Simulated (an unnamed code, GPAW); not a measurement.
## propane-1,3-diamine between two Cu chains: current against bias, fitted and tested on a withheld row

System: propane-1,3-diamine between two Cu chains, 12 Cu, 10 H, 2 N and 3 C in the cell. Cell as run: a = 9.909, b = 9.000, c = 33.625 Å, angles 90.0, 90.0, 90.0°, 27 atoms.

Method: unnamed-code plane waves; relaxation of the junction with the lead ends held; PAW set soft_1; GPAW LCAO, PAW setups; Landauer transmission from Green's functions with principal layers (ASE), zero bias (GPAW 26.7.0). Settings shared by all rows: DZP basis, PBE, grid spacing 0.18 Å, smearing width 0.1 eV, energies (-2, 2, 0.025) eV, broadening 0.0001 eV, 1×1×3 SCF mesh, 16 k-points along the leads, period 6.9 Å, temperature 300 K. Semilocal functionals put molecular levels too near the Fermi level, so such conductances usually come out too high, and chain electrodes have a sharper density of states than real ones. The currents use the zero-bias T(E) throughout, which holds only while the bias is small against the distance to the nearest feature.

Current through one cell, from the zero-bias transmission. not self-consistent under bias; the bias window is split evenly.

Results; the value marked ? is withheld:

```
bias (V)  current (μA)
     0.1        0.0083
     0.2        0.0167
     0.5        0.0438
       1        0.0922
     1.5             ?
       2        0.3127
```

Choose a law, fit it, and give the withheld current (bias = 1.5 V).

**Law.** With a transmission fixed at zero bias and a window split evenly, the current is odd in the bias: the first term is the conductance and the next ones follow the change of the transmission across the window. In symbols, I = c1 V + c3 V³ + c5 V⁵, with current in μA.

**Fit.** Least squares on 5 rows gives c1 = 0.086013, c3 = 0.0024572 and c5 = 0.0037818.

```
bias (V)  computed      fit  computed − fit
     0.1    0.0083  0.00860        -0.00030
     0.2    0.0167  0.01722        -0.00052
     0.5    0.0438  0.04343         0.00037
       1    0.0922  0.09225        -0.00005
       2    0.3127  0.31270         0.00000
```

In this fit the linear term is a conductance of 0.00111 G₀ (G₀ = 77.48 μS).

**Prediction.** At bias = 1.5 V the law predicts 0.16603 μA. The computed value is 0.1492 μA, 0.01683 below the prediction (10.1 % of it). The row lies between fitted rows, so this is an interpolation. The miss is 53 times the rms residual of the fit, 0.00032.

So the prediction fails: the law follows the fitted rows but not this one.

Cost of the run (GPAW, transmission, PBE, LCAO, Cu12H10C3N2, 27 atoms, k-mesh 1×1×3, basis dzp, transverse mesh 1×1): 4.1 min of wall time on 1 thread of Intel Xeon Platinum 8488C (Sapphire Rapids), shared host.

[Logs are printed without paths, hosts, clocks, repeated set-up lines and the standing remarks that a program may print on its own settings, such as how far it seeks lower states.]

[Hosts, paths, dates, database ids (printed as entryN), source tags and the programs' standing remarks are cut or masked in the printed files.]
